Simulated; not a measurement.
# Ag(111) with 4 thermally displaced layers, 2x2: scattering by thermal displacements

Wanted: the phonon-limited resistivity of Ag at 180 K by the Landauer route.

Method: plane-wave DFT, PBE, PAW files; ballistic transport by layer matching (Landauer), zero bias; PAW set soft_1.

## 1. The structure

The cell holds 40 atoms: 40 Ag. Its edges and angles: a = 5.779 Å, b = 5.779 Å, c = 23.651 Å, α = 93.5°, β = 86.5°, γ = 120.0°. It derives from Ag. Regions: lead, 24 atoms (24 Ag); scattering region, 16 atoms (16 Ag). The structure is stacked along c, and the current runs across the ab planes.

## 2. With 4 displaced layers

Each atom of 4 layers is moved at random, by amounts drawn from a normal law 0.0707 Å wide in each direction from the Debye model (225 K) at 180 K. The layers about the cell's end stay perfect and serve as the lead. Disorder leaves little or no symmetry, which makes such runs dear. Energies from -0.05 to 0.05 eV in steps of 0.05 eV are too few for the program's thermal sum, so it prints no conductance; for a metal the transmission near the Fermi level serves, at a fraction of the cost.

Contents of input.yaml:

```yaml
crystal:
  lattice:
    - [5.7787594586, 0.0, 0.0]
    - [-2.8893797293, 5.0045524935, 0.0]
    - [1.4446898646, -0.8340920822, 23.5916866996]
  atoms:
    - { symbol: Ag, position: [0.9916666667, 0.0083333333, 0.05] }
    - { symbol: Ag, position: [0.9916666667, 0.5083333333, 0.05] }
    - { symbol: Ag, position: [0.4916666667, 0.0083333333, 0.05] }
    - { symbol: Ag, position: [0.4916666667, 0.5083333333, 0.05] }
    - { symbol: Ag, position: [0.1416666667, 0.3583333333, 0.15] }
    - { symbol: Ag, position: [0.1416666667, 0.8583333333, 0.15] }
    - { symbol: Ag, position: [0.6416666667, 0.3583333333, 0.15] }
    - { symbol: Ag, position: [0.6416666667, 0.8583333333, 0.15] }
    - { symbol: Ag, position: [0.2916666667, 0.2083333333, 0.25] }
    - { symbol: Ag, position: [0.2916666667, 0.7083333333, 0.25] }
    - { symbol: Ag, position: [0.7916666667, 0.2083333333, 0.25] }
    - { symbol: Ag, position: [0.7916666667, 0.7083333333, 0.25] }
    - { symbol: Ag, position: [0.9486045865, 0.0734878507, 0.3522231549] }
    - { symbol: Ag, position: [0.9625674033, 0.5806073729, 0.3463859434] }
    - { symbol: Ag, position: [0.4247157173, 0.0396160168, 0.3496769765] }
    - { symbol: Ag, position: [0.453487276, 0.5582709286, 0.3514865634] }
    - { symbol: Ag, position: [0.0697738559, 0.4099584859, 0.4472811397] }
    - { symbol: Ag, position: [0.1191870179, 0.9213405262, 0.452845987] }
    - { symbol: Ag, position: [0.5949603508, 0.4173229482, 0.4519722419] }
    - { symbol: Ag, position: [0.5839946049, 0.901247177, 0.4496559309] }
    - { symbol: Ag, position: [0.2301988044, 0.2497926035, 0.5491504892] }
    - { symbol: Ag, position: [0.2389641644, 0.7683655348, 0.5452152069] }
    - { symbol: Ag, position: [0.7475984519, 0.2492201187, 0.5483633656] }
    - { symbol: Ag, position: [0.7242387445, 0.7561711771, 0.5492575533] }
    - { symbol: Ag, position: [0.8901913485, 0.100836933, 0.6502810649] }
    - { symbol: Ag, position: [0.9171137261, 0.6138266384, 0.6482801756] }
    - { symbol: Ag, position: [0.4021245536, 0.106809851, 0.6517803338] }
    - { symbol: Ag, position: [0.3973670219, 0.6018423869, 0.6442133291] }
    - { symbol: Ag, position: [0.0416666667, 0.4583333333, 0.75] }
    - { symbol: Ag, position: [0.0416666667, 0.9583333333, 0.75] }
    - { symbol: Ag, position: [0.5416666667, 0.4583333333, 0.75] }
    - { symbol: Ag, position: [0.5416666667, 0.9583333333, 0.75] }
    - { symbol: Ag, position: [0.1916666667, 0.3083333333, 0.85] }
    - { symbol: Ag, position: [0.1916666667, 0.8083333333, 0.85] }
    - { symbol: Ag, position: [0.6916666667, 0.3083333333, 0.85] }
    - { symbol: Ag, position: [0.6916666667, 0.8083333333, 0.85] }
    - { symbol: Ag, position: [0.8416666667, 0.1583333333, 0.95] }
    - { symbol: Ag, position: [0.8416666667, 0.6583333333, 0.95] }
    - { symbol: Ag, position: [0.3416666667, 0.1583333333, 0.95] }
    - { symbol: Ag, position: [0.3416666667, 0.6583333333, 0.95] }
kpoints:
  mp_grid: { grid: [4, 4, 1] }
hamiltonian:
  xc: pbe
  pseudopotentials: { kind: paw, paw: { folder: soft_1 } }
scf:
  occupations: { method: fermi_dirac, width: 0.1 }
output:
  transmission: { leads: [[0, 4]], kmesh: [8, 8], e_range: [-0.05, 0.05], de: 0.05 }
  write_potential: true
  write_density: true
  volumetric_format: npy
  elf: true
```

Started as:

```sh
> dft run input.yaml --threads 8 --pin off --max-ram 15360MiB --backend cpu --events-out ev --progress --plain --runs-dir out
```

Numbers of over 12 decimals in the logs are rounded to 6 here.

What it wrote:

```text
Engine: dft, x86_64-unknown-linux-gnu
Pseudopotentials: kind: paw
Pseudopotential: Ag, paw, valence charge 19, recommended cutoff 420 eV (normal), soft_1/Ag.paw
Functional definition: PBE
  parameter kappa = 0.804
  parameter beta = 0.066725
  exchange = pbe_x(kappa = kappa, mu = beta*pi^2/3)
  correlation = pbe_c(beta = beta)
Crystal: 40 atoms, lattice volume = 682.274 Å³
Basis set: ecut = 420 eV, 13363 PW (Γ)
Bands: 456, of which v1, the nominal top of the filled ones, is band 380 counted from 1 (379 counted from 0)
Symmetry: 1 space group operations
Space group: P1 (ITA 1), of the structure as read, at distance tolerance 8.8e-5 Å
k-points: 10 of 16 (time reversal used)
Non-local potential: Ag, projectors of the file, l = 0: 3, l = 1: 2, l = 2: 2, l = 3: 1
PAW form: soft (Blöchl's): semilocal exchange-correlation on the pseudo side does not see the compensation charge
PAW one-centre angular grid: Ag, 590 points (default); XC on 64 Gauss nodes
Initial density: superposition of atomic densities (chi_scale 0.1, normalization cell)
Initial wavefunctions: pseudopotential atomic-orbital guess
Functional: x = pbe(κ = 0.804, μ = 0.219515), c = pbe(β = 0.066725)
SCF iter   1: F=—  HF=-303632.932064 eV  |F-HF|=—  |Δ(HF+E_count)|=         —  Δρ=7.07e-2  dr2=3.65e1  ethr=3.10e-3  ⟨swp⟩=4.0  Hψ=13562  notcnv=0  defer=85
preconditioner: auto → Kerker (q_TF=auto, 2.778 Å⁻¹)  [metal: Δε(μ)=0.043 eV  Ē_g=10.256 eV  σ=0.100 eV  W_gap=0.11  n_scr=260 (ndim 8)  ℏωp=29.8 eV  f_vac=0.000  D(μ)=14.34/eV (n_scr^D=80)]
SCF iter   2: F=—  HF=-303624.352849 eV  |F-HF|=—  |Δ(HF+E_count)|=    8.58e0  Δρ=2.48e-2  dr2=4.50e0  ethr=3.10e-3  ⟨swp⟩=2.0  Hψ=7005  notcnv=0  defer=545
SCF iter   3: F=—  HF=-303623.225002 eV  |F-HF|=—  |Δ(HF+E_count)|=    1.13e0  Δρ=9.65e-3  dr2=5.11e-1  ethr=5.92e-4  ⟨swp⟩=2.3  Hψ=6359  notcnv=0  defer=545
SCF iter   4: F=—  HF=-303623.215253 eV  |F-HF|=—  |Δ(HF+E_count)|=   9.75e-3  Δρ=2.22e-3  dr2=1.75e-2  ethr=6.72e-5  ⟨swp⟩=2.6  Hψ=7479  notcnv=0  defer=540
SCF iter   5: F=—  HF=-303623.222606 eV  |F-HF|=—  |Δ(HF+E_count)|=   7.35e-3  Δρ=3.65e-4  dr2=8.77e-4  ethr=2.30e-6  ⟨swp⟩=2.0  Hψ=6223  notcnv=0  defer=540
SCF iter   6: F=—  HF=-303623.222960 eV  |F-HF|=—  |Δ(HF+E_count)|=   3.54e-4  Δρ=1.40e-4  dr2=1.61e-4  ethr=1.15e-7  ⟨swp⟩=2.6  Hψ=7348  notcnv=0  defer=540
SCF iter   7: F=—  HF=-303623.222998 eV  |F-HF|=—  |Δ(HF+E_count)|=   3.79e-5  Δρ=4.95e-5  dr2=1.34e-5  ethr=2.12e-8  ⟨swp⟩=2.1  Hψ=7801  notcnv=0  defer=540
SCF iter   8: F=—  HF=-303623.223179 eV  |F-HF|=—  |Δ(HF+E_count)|=   1.82e-4  Δρ=1.54e-5  dr2=1.68e-6  ethr=1.76e-9  ⟨swp⟩=2.0  Hψ=7421  notcnv=0  defer=540
SCF iter   9: F=-303623.223179 eV  HF=-303623.223179 eV  |F-HF|=8.07e-8  |Δ(HF+E_count)|=   2.63e-8  Δρ=2.25e-6  dr2=9.98e-8  ethr=1.32e-11  ⟨swp⟩=7.4  Hψ=22220  notcnv=0
SCF 1 converged in 9 iterations: F = -303623.223179 eV  dr2 = 9.98e-8
  greatest PAW one-centre occupation: 1.001 electrons in one spin orbital (limit 2), on the Ag atom at site 19 (counted from 0), in its partial waves of l = 0
transmission: 108 of 1020 steps passed
transmission: 216 of 1020 steps passed
[...]
transmission: 1020 of 1020 steps passed
SCF converged after 9 iterations
Free energy (F): -303623.223179 eV
Harris-Foulkes:  -303623.223179 eV  (|F-HF|=8.07e-8)
Internal energy: -303622.791718 eV  (E = F + TS)
E sigma→0 (E₀):  -303623.007449 eV
Entropy (-TS):   -0.431461 eV (-10.787 meV/atom)
Fermi energy:    17.229742 eV
--- Per-component energies (eV) ---
  E_band       = -9458.370564
  E_kinetic    = 18717.671917
  E_local      = -83545.179500  (includes V_loc(G=0)·N_el)
  E_nonlocal   = 1266.944314
  E_hartree    = 41082.365182
  E_xc         = -6369.889767
  E_vxc        = -8063.614793  (∫ρ·V_xc dr)
  E_paw        = -158212.520134  (= ΣΔE_a)
  E_vpaw       = -19998.966358  (= ΣTr[D̂ρ^β])
  E_aug_tail   = 0.014992  (compensation charges beyond the density's cutoff)
  E_ewald      = -116562.198722
  E_smearing   = -0.431461  (= −TS)
  E_closure    = -0.000000  (closes the sum)
  Σ components = -303623.223179   (vs F -303623.223179, Δ=0.00e0)
--- Band table (eV; the first three rows and the last of 10) ---
  k-point 0: bands = [... 376 lower, 17.3716, 17.6883, 17.7172, 17.7285, 17.7514, 18.0028, 18.0515, 18.2229, ... 72 higher]
  k-point 1: bands = [... 376 lower, 16.8245, 16.8352, 16.9538, 17.0899, 17.1400, 17.2837, 17.5417, 17.7108, ... 72 higher]
  k-point 2: bands = [... 376 lower, 16.7736, 16.8216, 16.9800, 16.9884, 17.3277, 17.3419, 17.5955, 17.6236, ... 72 higher]
  k-point 9: bands = [... 376 lower, 16.8214, 16.8585, 16.8844, 16.9050, 17.5680, 17.5855, 17.5914, 17.6109, ... 72 higher]
--- Transmission ---
  basis      : 253 plane waves across, 30 finite elements along
  points     : 34, standing for a mesh of 8 x 8
  energies   : 3 from -0.050000 to 0.050000 eV about the Fermi level, 0.050000 eV apart; the leads are filled to 0.000000 eV, and channels, transmission and decay are at 0.000000 eV
  crystal 0  : Ag4, at the sites [0, 4], period 2.3592 Å, over 14.16 Å; its Hamiltonian steps by up to 3.5 meV
    offset         : up to 0.0000 Å between an atom of the period and one for which it stands
    channels       : 3.234375e0 a spin
    conductance    : none, the energies end too early or step too widely for 300 K: set another output.transmission.e_range or a lower de, or, where they end at an eighth of basis.ecutwfc, a higher one
  junction   : crystal 0 to crystal 0, 0.70 to 21.93 Å
    transmission   : 3.201509e0 a spin
    conductance    : none, the energies end too early or step too widely for 300 K: set another output.transmission.e_range or a lower de, or, where they end at an eighth of basis.ecutwfc, a higher one
```

The job ended after 3.7 min (8 threads of Intel Xeon at 2.70GHz, shared host; peak memory 9.2 GiB).

This step gave:

* free energy: -303623.2232 eV
* energy at zero smearing: -303623.0074 eV
* Fermi energy: 17.23 eV
* cell area: 28.92 Å²
* transmission per spin nearest the Fermi level: 3.202
* open channels per spin nearest the Fermi level: 3.234
* step of the lead's potential: 3.5 meV

Per spin. The transmission, zone mean stays at 3.20 for energy from -0.05 to 0.05 eV.

Per spin. The open channels, zone mean, lead stays at 3.23 for energy from -0.05 to 0.05 eV.

Transmission over k1 and k2. At 0.0000 eV from the Fermi level.

Values, 8 rows by 8 columns:
```
2.99 3.92 3.00 3.00 3.95 3.00 3.00 2.99
3.00 2.99 3.90 3.00 3.91 2.99 3.00 3.00
3.00 3.00 2.99 2.94 2.89 2.98 2.99 3.00
3.91 3.90 3.82 2.96 2.98 2.96 3.82 3.90
3.00 3.00 2.99 2.98 2.89 2.94 2.99 3.00
3.00 3.00 3.00 2.99 3.91 3.00 3.90 2.99
2.99 2.99 3.00 3.00 3.95 3.00 3.00 3.92
3.92 2.99 3.00 3.00 3.95 3.00 3.00 2.99
```
Columns: k1 (b1) from -0.5 to 0.375; rows upwards: k2 (b2) from -0.5 to 0.375.

Open channels over k1 and k2. At 0.0000 eV from the Fermi level.

Values, 8 rows by 8 columns:
```
3.00 4.00 3.00 3.00 4.00 3.00 3.00 3.00
3.00 3.00 4.00 3.00 4.00 3.00 3.00 3.00
3.00 3.00 3.00 3.00 3.00 3.00 3.00 3.00
4.00 4.00 4.00 3.00 3.00 3.00 4.00 4.00
3.00 3.00 3.00 3.00 3.00 3.00 3.00 3.00
3.00 3.00 3.00 3.00 4.00 3.00 4.00 3.00
3.00 3.00 3.00 3.00 4.00 3.00 3.00 4.00
4.00 3.00 3.00 3.00 4.00 3.00 3.00 3.00
```
Columns: k1 (b1) from -0.5 to 0.375; rows upwards: k2 (b2) from -0.5 to 0.375.

Electrostatic potential energy in the ca plane at fractional y = 0.040, with atoms of Ag within 0.2 Å of it. With pseudopotentials it is smooth inside the atoms' cores, unlike the true potential.

Values in eV, 8 rows by 16 columns, each cell a mean:
```
19 19 18 11 -3  0 19 19 20 18 15 -8  2 14  9 19
14 14 10 17  0 10 14 14 19 17 16 -7  1 17 17 19
13 12  4 18 17 18  1  0 16 13 19 13 15  3 -3 18
19 19 17 14 -4 10 10  9 18 16 19 10 15  0 -8 16
19 19 18  9  0  1 18 18 19 18 16 -7  1 14  9 19
14 14  9 15 -2 10  9  7 18 17 17 -6  1 17 17 19
13 12  4 18 16 18  0 -5 16 13 19 15 16  3 -3 18
19 19 16 15 -5  9 12  9 18 15 19 12 16 -1 -8 16
```
Columns run along c (16.0 Å, from fractional 0.16 to 0.84 of the cell; values clipped at the 3rd and 97th percentile), rows up along a (5.8 Å). Atoms in or near the plane, at fractional coordinates: Ag at (0.35, 0.95), Ag at (0.35, 0.42).

Valence density in the ca plane at fractional y = 0.040, with atoms of Ag within 0.2 Å of it. It is the smooth field of the valence electrons, not physical close to the nuclei.

Ten steps, logarithmic in the rise over the least value, from '0' (0 e/Å³) to '9' (19 e/Å³), each cell a mean:
```
00000000014899730000000000000146753112443100
10000110013798631000000000000258974101110000
21001221001466420111100001100257874100000000
31112442100122101234310011100135652111221000
31112443100000001355421112210012221124653100
11001222100122101355421112210000100136886200
00000111012565310133310011100012211136886310
00000000014798620011100001000135642124664200
00000000015899630000000000000257874111221000
10001111013788521111100000000258975200000000
21012332101354311234320011100136763101110000
32112443100111101356531111100012331113442100
21012332100111001367631112210000110125775200
10001121001343210245421112110000100136886310
00000000013677520012110011100013321125775200
```
Columns run along c (16.0 Å, from fractional 0.16 to 0.84 of the cell), rows up along a (5.8 Å). Atoms in or near the plane, at fractional coordinates: Ag at (0.35, 0.95), Ag at (0.35, 0.42).

ELF in the ca plane at fractional y = 0.040, with atoms of Ag within 0.2 Å of it. It is the smooth field of the valence electrons, not physical close to the nuclei.

Values, 8 rows by 16 columns, each cell a mean:
```
0.17 0.17 0.18 0.23 0.61 0.35 0.18 0.16 0.17 0.18 0.20 0.49 0.32 0.20 0.24 0.17
0.20 0.20 0.24 0.18 0.34 0.23 0.21 0.20 0.17 0.18 0.20 0.47 0.33 0.18 0.18 0.17
0.21 0.21 0.29 0.17 0.17 0.17 0.32 0.32 0.18 0.21 0.17 0.21 0.19 0.30 0.38 0.18
0.17 0.17 0.18 0.20 0.41 0.23 0.23 0.25 0.17 0.18 0.17 0.23 0.20 0.35 0.46 0.19
0.17 0.17 0.19 0.25 0.65 0.33 0.19 0.18 0.17 0.18 0.19 0.49 0.34 0.21 0.24 0.17
0.20 0.20 0.24 0.19 0.37 0.24 0.24 0.26 0.18 0.17 0.18 0.44 0.33 0.18 0.18 0.17
0.21 0.21 0.28 0.17 0.18 0.17 0.33 0.39 0.18 0.20 0.16 0.19 0.19 0.30 0.38 0.18
0.17 0.17 0.18 0.19 0.41 0.25 0.21 0.25 0.18 0.19 0.17 0.22 0.19 0.35 0.47 0.19
```
Columns run along c (16.0 Å, from fractional 0.16 to 0.84 of the cell), rows up along a (5.8 Å). Atoms in or near the plane, at fractional coordinates: Ag at (0.35, 0.95), Ag at (0.35, 0.42).

Over the solved energies the transmission per spin lies between 3.20 and 3.20, out of 3.23 channels of the lead on average (up to 3.23).

(Continued in part 2 of 2.)

[Logs are printed without paths, hosts, clocks, repeated set-up lines and the standing remarks that a program may print on its own settings, such as how far it seeks lower states.]

[Hosts, paths, dates, database ids (printed as entryN), source tags and the programs' standing remarks are cut or masked in the printed files.]
